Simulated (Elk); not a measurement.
# Collinear magnetic orders of SmSbTe with Elk

Aim: find out whether SmSbTe carries moments, and which collinear order costs least.

Calculated with Elk 11.2.3 (patched build); PBEsol; all-electron APW+lo, Dirac cores, scalar-relativistic bands.

### 1. Set-up

It takes space group P4/nmm (No. 129, tetragonal). Conventional cell: a = 4.310 Å, b = 4.310 Å, c = 9.496 Å, α = 90.00°, β = 90.00°, γ = 90.00°. Nearest to Sm lie 5 Te at 3.19 to 3.32 Å and 4 Sb at 3.38 Å. Nearest to Sb lie 4 Sb at 3.05 Å and 4 Sm at 3.38 Å. Nearest to Te lie 5 Sm at 3.19 to 3.32 Å. Farther neighbours and most contacts between anions are not listed.

Structure file:

```cif
data_structure
_symmetry_space_group_name_H-M 'P 1'
_symmetry_Int_Tables_number 1
_cell_length_a 4.3100
_cell_length_b 4.3100
_cell_length_c 9.4962
_cell_angle_alpha 90.000
_cell_angle_beta 90.000
_cell_angle_gamma 90.000
_cell_volume 176.40
loop_
_atom_site_label
_atom_site_type_symbol
_atom_site_fract_x
_atom_site_fract_y
_atom_site_fract_z
_atom_site_occupancy
Sm1 Sm 0.00000 0.50000 0.72524 1
Sm2 Sm 0.50000 0.00000 0.27476 1
Sb3 Sb 0.00000 0.00000 0.00000 1
Sb4 Sb 0.50000 0.50000 0.00000 1
Te5 Te 0.00000 0.50000 0.37537 1
Te6 Te 0.50000 0.00000 0.62463 1
```

The cell comes from a database of computed structures and need not be the stable phase.

### 2. Order 1, typed as ferro ++

Parallel moments need no larger cell; this start tests for a ferromagnetic state only.

Moments are seeded by fields in the spheres (the last three columns under atoms), set against the wanted direction and reduced each loop.

Contents of elk.in:

```
tasks
  0

xctype
  22

reducebf
  0.6

epsengy
  1e-05

maxscl
  100

rgkmax
  7.0

nempty
  8

swidth
  0.003

lmaxi
  3

spinpol
  .true.

sppath
  './'

avec
  8.14473800307 0.00000000000 0.00000000000
  0.00000000000 8.14473800307 0.00000000000
  0.00000000000 0.00000000000 17.94518190569

atoms
  3
  'Sm.in'
  2
  0.0000000000 0.5000000000 0.7252358500   0.000000 0.000000 -0.375000
  0.5000000000 0.0000000000 0.2747641500   0.000000 0.000000 -0.375000
  'Sb.in'
  2
  0.0000000000 0.0000000000 0.0000000000   0.000000 0.000000 0.000000
  0.5000000000 0.5000000000 0.0000000000   0.000000 0.000000 0.000000
  'Te.in'
  2
  0.0000000000 0.5000000000 0.3753669400   0.000000 0.000000 0.000000
  0.5000000000 0.0000000000 0.6246330600   0.000000 0.000000 0.000000

ngridk
  6 6 2
```

Launch:

```
$ OMP_NUM_THREADS=4 elk
```

Numbers of over 12 decimals in the logs are rounded to 6 here.

The program printed:

```text
Warning(init1): few empty states an atom for a second variation :    8.000000000
 they are its basis, with spin, DFT+U, afieldc (12 by default), in Hartree-Fock and RDMFT; 30 and more for pressures
Warning(gndstate): core states of species 2 leak from the muffin-tin :   0.7943897522E-03
Warning(gndstate): core states of species 3 leak from the muffin-tin :   0.4061612579E-03

--- INFO.OUT ---
┌─────────────────────────┐
│ Elk code version 11.2.3 │
└─────────────────────────┘

All units are atomic (Hartree, Bohr, etc.)

┌─────────────────────────────────────────────────┐
│ Ground-state run starting from atomic densities │
└─────────────────────────────────────────────────┘

Lattice vectors :
   8.144738003       0.000000000       0.000000000
   0.000000000       8.144738003       0.000000000
   0.000000000       0.000000000       17.94518191

Reciprocal lattice vectors :
  0.7714410586       0.000000000       0.000000000
   0.000000000      0.7714410586       0.000000000
   0.000000000       0.000000000      0.3501321603

Unit cell volume      :    1190.425174
Brillouin zone volume :   0.2083711088

Muffin-tin inner radius fraction :   0.1000000000E-01

Nuclei treated as point charges

Species : 1 (Sm)
 parameters loaded from : Sm.in
 name : samarium
 nuclear charge    :   -62.00000000
 electronic charge :    62.00000000
 atomic mass :    274089.5128
 muffin-tin radius :    2.800000000
 number of radial points in muffin-tin :   1393
 inner part over the whole radius :   0.9921564312E-02
 number on inner part of muffin-tin    :    997
 approximate nuclear radius :   0.9496109131E-04
 number of mesh points to nuclear radius :    510
 atomic positions (lattice), magnetic fields (Cartesian) :
  1 :   0.25000000  0.25000000  0.22523585    0.00000000  0.00000000 -0.37500000
  2 :  -0.25000000 -0.25000000 -0.22523585    0.00000000  0.00000000 -0.37500000

Species : 2 (Sb)
 parameters loaded from : Sb.in
 name : antimony
 nuclear charge    :   -51.00000000
 electronic charge :    51.00000000
 atomic mass :    221954.9021
 muffin-tin radius :    2.600000000
 number of radial points in muffin-tin :   1193
 inner part over the whole radius :   0.9886087340E-02
 number on inner part of muffin-tin    :    850
 approximate nuclear radius :   0.8886795689E-04
 number of mesh points to nuclear radius :    429
 atomic positions (lattice), magnetic fields (Cartesian) :
  1 :   0.25000000 -0.25000000  0.50000000    0.00000000  0.00000000  0.00000000
  2 :  -0.25000000  0.25000000  0.50000000    0.00000000  0.00000000  0.00000000

Species : 3 (Te)
 parameters loaded from : Te.in
 name : tellurium
 nuclear charge    :   -52.00000000
 electronic charge :    52.00000000
 atomic mass :    232600.5708
 muffin-tin radius :    2.600000000
 number of radial points in muffin-tin :   1193
 inner part over the whole radius :   0.9992174838E-02
 number on inner part of muffin-tin    :    851
 approximate nuclear radius :   0.8944870508E-04
 number of mesh points to nuclear radius :    430
 atomic positions (lattice), magnetic fields (Cartesian) :
  1 :   0.25000000  0.25000000 -0.12463306    0.00000000  0.00000000  0.00000000
  2 :  -0.25000000 -0.25000000  0.12463306    0.00000000  0.00000000  0.00000000

Total number of atoms per unit cell :    6
Total muffin-tin volume :    478.3933517
 ratio of muffin-tin to unit cell volume :   0.4018676370

Spin treatment :
 spin-polarised
 global magnetic field (Cartesian) :    0.000000000       0.000000000       0.000000000
 collinear magnetisation in z-direction

Number of Bravais lattice symmetries :   16
Number of crystal symmetries         :   16
Crystal has inversion symmetry
Real symmetric eigensolver will be used

k-point grid :      6     6     2
k-point offset :    0.000000000       0.000000000       0.000000000
k-point set is reduced with full crystal symmetry group
Total number of k-points :       20

Muffin-tin radius times maximum |G+k| :    7.000000000
 using average radius
Maximum |G+k| for APW functions       :    2.625000000
Maximum (1/2)|G+k|²                   :    3.445312500
Maximum |G| for potential and density :    12.00000000
Constant for pseudocharge density :    8
 order of it for each species :   15  15  15
 order of it for pair densities of each species (exact exchange by exxq0 0: 15) :   11   9   9
Radial integration step length :    1

G-vector grid sizes :     32    32    70
Number of G-vectors :    34729

Maximum angular momentum used for
 APW functions            :    8
 outer part of muffin-tin :    6
 inner part of muffin-tin :    3

Total nuclear charge    :   -330.0000000
Total core charge       :    236.0000000
Total valence charge    :    94.00000000
Total excess charge     :    0.000000000
Total electronic charge :    330.0000000

Effective Wigner radius, rₛ :   0.9514073840

Number of empty states         :     48
Total number of valence states :    192
Total number of core states    :    236

Third-order local-orbitals added for an l without core states : T
Total number of local-orbitals :    128

Exchange-correlation functional :     22     0     0
 PBEsol, Phys. Rev. Lett. 100, 136406 (2008)
 gradient requirement :    1
 generalised gradient approximation (GGA)

Smearing type :    3
 Fermi-Dirac
Smearing width :   0.3000000000E-02
Effective electronic temperature (K) :    947.3250744

Mixing type :    3
 Broyden mixing, J. Phys. A: Math. Gen. 17, L317 (1984)

Kohn-Sham potential initialised from atomic data

┌──────────────────────────────┐
│ Self-consistent loop started │
└──────────────────────────────┘

┌─────────────────┐
│ Loop number : 1 │
└─────────────────┘

Energies :
 Fermi                       :     0.190812
 sum of occupied eigenvalues :     -28971.724961342
 electron kinetic            :      50602.302023065
 core electron kinetic       :      49714.714440598
 Coulomb                     :     -96869.502841772
 Coulomb potential           :     -78194.003672846
 nuclear-nuclear             :     -4459.9609596784
 electron-nuclear            :     -106710.38724064
 Hartree                     :      14300.845358544
 Madelung                    :     -57772.501005349
 xc potential                :     -1379.4456839916
 xc effective B-field        :    -0.412170
 external B-field            :      0.000000
 exchange                    :     -1123.3080877987
 correlation                 :     -20.454847755107
 electron entropic           :    -0.23097559312032E-01
 total energy                :     -47410.986851820
 (external B-field energy excluded from total)

Density of states at Fermi energy :    868.7727503
 (states/Hartree/unit cell)

Estimated indirect band gap :   0.8678564986E-04
 from k-point 19 to k-point 3
[...]
core electron kinetic       :      49710.625366145
 Coulomb                     :     -96876.474130004
 Coulomb potential           :     -78183.681318187
 nuclear-nuclear             :     -4459.9609596784
 electron-nuclear            :     -106734.71611299
 Hartree                     :      14318.202942662
 Madelung                    :     -57784.633470911
 xc potential                :     -1392.7945407794
 xc effective B-field        :    -0.449919
 external B-field            :      0.000000
 exchange                    :     -1123.8230201276
 correlation                 :     -20.459794327682
 electron entropic           :    -0.23195184883589E-01
 total energy                :     -47416.511248532
 (external B-field energy excluded from total)

Density of states at Fermi energy :    871.5918282
 (states/Hartree/unit cell)

Estimated indirect band gap :   0.1013085883E-03
 from k-point 6 to k-point 19
Estimated direct band gap   :   0.3201316132E-03
 at k-point 9

Charges :
 core                        :    236.0000000
 valence                     :    94.00000000
 interstitial                :    13.25533778
 muffin-tins (core leakage)
  species : 1 (Sm)
   atom 1                    :    58.78499954     (  0.2969176857E-04)
   atom 2                    :    58.78499954     (  0.2969176857E-04)
  species : 2 (Sb)
   atom 1                    :    49.31506110     (  0.8248382198E-03)
   atom 2                    :    49.31506110     (  0.8248382198E-03)
  species : 3 (Te)
   atom 1                    :    50.27227048     (  0.4181788811E-03)
   atom 2                    :    50.27227048     (  0.4181788811E-03)
 total in muffin-tins        :    316.7446622
 total calculated charge     :    329.9971983
 total charge                :    330.0000000
 error                       :   0.2801719512E-02

Moments :
 interstitial                :   0.4017577967
 muffin-tins
  species : 1 (Sm)
   atom 1                    :    4.263992125
   atom 2                    :    4.263992125
  species : 2 (Sb)
   atom 1                    :  -0.4413405090E-01
   atom 2                    :  -0.4413405090E-01
  species : 3 (Te)
   atom 1                    :  -0.4002794829E-01
   atom 2                    :  -0.4002794829E-01
 total in muffin-tins        :    8.359660252
 total moment                :    8.761418049

RMS change in Kohn-Sham potential (target) :    3.231955233     (  0.1000000000E-05)
Absolute change in total energy (target)   :    5.524396712     (  0.1000000000E-04)

[... loops 3 to 25 left out ...]

┌──────────────────┐
│ Loop number : 26 │
└──────────────────┘

Energies :
 Fermi                       :     0.229766
 sum of occupied eigenvalues :     -28949.441437473
 electron kinetic            :      50663.748953849
 core electron kinetic       :      49718.847386093
 Coulomb                     :     -96927.569294244
 Coulomb potential           :     -78102.771140401
 nuclear-nuclear             :     -4459.9609596784
 electron-nuclear            :     -106918.16130071
 Hartree                     :      14450.552966140
 Madelung                    :     -57876.183724043
 xc potential                :     -1509.6454663052
 xc effective B-field        :    -0.773784
 external B-field            :      0.000000
 exchange                    :     -1127.7728580049
 correlation                 :     -20.499550952550
 electron entropic           :    -0.16892687227118E-01
 total energy                :     -47412.109642040
 (external B-field energy excluded from total)

Density of states at Fermi energy :    570.7382612
 (states/Hartree/unit cell)

Estimated indirect band gap :   0.2495722569E-03
 from k-point 5 to k-point 18
Estimated direct band gap   :   0.1073793508E-02
 at k-point 16

Charges :
 core                        :    236.0000000
 valence                     :    94.00000000
 interstitial                :    11.92269319
 muffin-tins (core leakage)
  species : 1 (Sm)
   atom 1                    :    60.01442313     (  0.2603245015E-04)
   atom 2                    :    60.01442313     (  0.2603245015E-04)
  species : 2 (Sb)
   atom 1                    :    49.01251186     (  0.7943897566E-03)
   atom 2                    :    49.01251186     (  0.7943897566E-03)
  species : 3 (Te)
   atom 1                    :    50.01171842     (  0.4061612521E-03)
   atom 2                    :    50.01171842     (  0.4061612521E-03)
 total in muffin-tins        :    318.0773068
 total calculated charge     :    329.9972587
 total charge                :    330.0000000
 error                       :   0.2741346270E-02

Moments :
 interstitial                :   0.1138703167
 muffin-tins
  species : 1 (Sm)
   atom 1                    :    5.521914683
   atom 2                    :    5.521914683
  species : 2 (Sb)
   atom 1                    :  -0.5185721093E-01
   atom 2                    :  -0.5185721093E-01
  species : 3 (Te)
   atom 1                    :  -0.1320954569
   atom 2                    :  -0.1320954569
 total in muffin-tins        :    10.67592403
 total moment                :    10.78979435

RMS change in Kohn-Sham potential (target) :   0.1606531164E-06 (  0.1000000000E-05)
Absolute change in total energy (target)   :   0.5310663255E-05 (  0.1000000000E-04)

Convergence targets achieved

┌──────────────────┐
│ Loop number : 27 │
└──────────────────┘

Energies :
 Fermi                       :     0.229766
 sum of occupied eigenvalues :     -28949.441429434
 electron kinetic            :      50663.748947803
 core electron kinetic       :      49718.847397307
 Coulomb                     :     -96927.569276603
 Coulomb potential           :     -78102.771170799
 nuclear-nuclear             :     -4459.9609596784
 electron-nuclear            :     -106918.16123455
 Hartree                     :      14450.552917628
 Madelung                    :     -57876.183691203
 xc potential                :     -1509.6454223657
 xc effective B-field        :    -0.773784
 external B-field            :      0.000000
 exchange                    :     -1127.7728564845
 correlation                 :     -20.499550941355
 electron entropic           :    -0.16892712132309E-01
 total energy                :     -47412.109628937
 (external B-field energy excluded from total)

Density of states at Fermi energy :    570.7391621
 (states/Hartree/unit cell)

Estimated indirect band gap :   0.2494788236E-03
 from k-point 5 to k-point 18
Estimated direct band gap   :   0.1073750085E-02
 at k-point 16

Charges :
 core                        :    236.0000000
 valence                     :    94.00000000
 interstitial                :    11.92269375
 muffin-tins (core leakage)
  species : 1 (Sm)
   atom 1                    :    60.01442260     (  0.2603245321E-04)
   atom 2                    :    60.01442260     (  0.2603245321E-04)
  species : 2 (Sb)
   atom 1                    :    49.01251226     (  0.7943897522E-03)
   atom 2                    :    49.01251226     (  0.7943897522E-03)
  species : 3 (Te)
   atom 1                    :    50.01171827     (  0.4061612579E-03)
   atom 2                    :    50.01171827     (  0.4061612579E-03)
 total in muffin-tins        :    318.0773063
 total calculated charge     :    329.9972587
 total charge                :    330.0000000
 error                       :   0.2741346288E-02

Moments :
 interstitial                :   0.1138700168
 muffin-tins
  species : 1 (Sm)
   atom 1                    :    5.521914127
   atom 2                    :    5.521914127
  species : 2 (Sb)
   atom 1                    :  -0.5185719203E-01
   atom 2                    :  -0.5185719203E-01
  species : 3 (Te)
   atom 1                    :  -0.1320945580
   atom 2                    :  -0.1320945580
 total in muffin-tins        :    10.67592475
 total moment                :    10.78979477

┌──────────────────────────────┐
│ Self-consistent loop stopped │
└──────────────────────────────┘

Warning : core states of species 2 leak from the muffin-tin :   0.7943897522E-03

Warning : core states of species 3 leak from the muffin-tin :   0.4061612579E-03

Wrote STATE.OUT
```

Run time: 13 min. Hardware: 4 threads of AMD EPYC 7571, shared host; peak memory 0.86 GiB.

Spin moment in the muffin-tin sphere by atom:

```tsv
atom	spin moment in the muffin-tin sphere (μB)
Sm1	5.52
Sm2	5.52
Sb3	-0.05
Sb4	-0.05
Te5	-0.13
Te6	-0.13
```

Numbers from this step:

```
density of states at the Fermi level : 20.97 states/eV/cell
moment between the spheres           : 0.1139 μB
magnetization                        : 10.79 μB
final state                          : ferromagnetic
```

After 27 cycles the largest moment stands at 5.52 μB.

[end of part 1 of 3]

[Logs and program files are shortened in this print: banners, set-up blocks, solver, clock and traceback lines can be left out without a mark of their own.]

[Logs are printed without paths, hosts, clocks, repeated set-up lines and the standing remarks that a program may print on its own settings, such as how far it seeks lower states.]

[Hosts, paths, dates, database ids (printed as entryN), source tags and the programs' standing remarks are cut or masked in the printed files.]

[Where a cell is said to come from a database of computed structures, the database is the Materials Project.]
